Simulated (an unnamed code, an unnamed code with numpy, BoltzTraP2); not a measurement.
Entries from a set of simulations; values are calculated unless marked as measured.

## KAgBr2 (invented, alpha-NaFeO2 type): polar coupling, polarons and model mobilities

It takes space group R-3m (No. 166, trigonal). The conventional cell has a = 4.314 Å, b = 4.314 Å, c = 20.800 Å, α = 90.00°, β = 90.00°, γ = 120.00°. K has 6 Br at 3.21 Å nearest. Nearest to Ag lie 6 Br at 2.88 Å. Br has 3 Ag at 2.88 Å and 3 K at 3.21 Å nearest. Farther neighbours and most contacts between anions are not listed.

```yaml
method: DFT PBEsol, scalar-relativistic, plane waves, PAW
program: the unnamed code and the unnamed code with numpy post-processing
settings_of_one_run: cutoff 420 eV, 9×9×9 k-mesh, fixed occupations
cost: 3 runs, 3.8 min in all on 2 threads of AMD EPYC 9R45, shared host (the runs of this entry)
notes: The structure was built from a prototype and need not be the compound’s stable phase. The continuum model cannot tell whether a carrier traps itself on a few atoms, as holes do in many halides and oxides. Two models stand side by side: the polaron model dresses the carrier and counts polar modes alone, while the relaxation-time model keeps the bare mass and adds acoustic and impurity scattering, so their mobilities need not agree. Hellwarth’s formula also reads low where kT is well under the phonon energy, by about 3kT/2ħω. These are closed-form models on parabolic, isotropic bands, good for trends. They leave out intervalley, optical deformation and piezoelectric scattering, so where polar coupling is weak the mobilities can be several times too high, for holes up to ten times. Semilocal functionals usually give gaps that are too small, and light masses that are too light along with them. Spin–orbit coupling is left out, which can shift and split bands of the heavier elements. The structure was built on a prototype and is not known to exist; its stability against other structures was not tested.
electron_polaron: α = 2.05, binding 37.7 meV, Hellwarth mobility (polar modes) 50 cm²/Vs at 300 K
hole_polaron: α = 5.68, binding 112 meV, Hellwarth mobility (polar modes) 1.48 cm²/Vs at 300 K
electron_mobility_model_300_k_1e17_cm_minus3: 68.9 cm²/Vs
electron_hydrogenic_level: 56.5 meV, effective-mass donor or acceptor, conductivity mass and static constant
electron_bohr_radius: 15.3 Å
```

The relaxation-time mobilities include in-scattering, computed again from the inputs after a first pass without it. Both carriers couple with intermediate strength, and form large polarons of raised mass.

[Launcher and loader lines and one remark on files are left out of these logs.]

[Logs are printed without paths, hosts, clocks, repeated set-up lines and the standing remarks that a program may print on its own settings, such as how far it seeks lower states.]

[Hosts, paths, dates, database ids (printed as entryN), source tags and the programs' standing remarks are cut or masked in the printed files.]
